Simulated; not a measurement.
Computed results, one entry a study.

```xyz
11
Lattice="4.667 0.000 0.000 2.333 4.042 0.000 0.000 0.000 27.526" Properties=species:S:1:pos:R:3 subject="Surface bands of Nb(111), 11 layers" method="plane-wave DFT, PBEsol, built-in PAW (and 1 further level or step)" program="unnamed code" settings_of_one_run="cutoff 420 eV, 12×12×1 k-mesh, smearing width 0.05 eV, surface Nb(111), 11 layers, PAW set soft 2" cost="5 runs, 31 min in all on 4 threads of Intel Xeon Platinum 8375C at 2.90GHz (Ice Lake), shared host (the runs of this entry)" notes="The program’s warnings: xc potential rough in thin density. The slab has an inversion centre, so with spin-orbit coupling every level stays doubly degenerate, and a Rashba splitting of one face can’t be read off as a split pair. The in-plane lattice is held at a typed value, so part of the relaxation answers the strain against the functional’s own lattice constant. Image-potential states are missing at this level, since the potential falls off too fast in the vacuum." work_function="3.90 eV" surface_weighted_level_nearest_the_fermi_level_at_the_zone_centre="-0.0169 eV" surface_weighted_level_nearest_the_fermi_level_at_k="-1.67 eV" surface_weighted_level_nearest_the_fermi_level_at_m="-0.631 eV"
Nb    4.667    2.694    9.328
Nb    0.000    0.000   10.061
Nb    2.333    1.347   10.865
Nb    4.667    2.694   11.858
Nb    0.000    0.000   12.811
Nb    2.333    1.347   13.763
Nb    4.667    2.694   14.716
Nb    0.000    0.000   15.668
Nb    2.333    1.347   16.661
Nb    4.667    2.694   17.465
Nb    0.000    0.000   18.199
```

[Logs are printed without paths, hosts, clocks, repeated set-up lines and the standing remarks that a program may print on its own settings, such as how far it seeks lower states.]

[Hosts, paths, dates, database ids (printed as entryN), source tags and the programs' standing remarks are cut or masked in the printed files.]

[Maps of the electrostatic potential energy from the program leave out the sawtooth potential of an applied field or a dipole correction, so their vacuum need not be flat; planar profiles and work functions include it.]
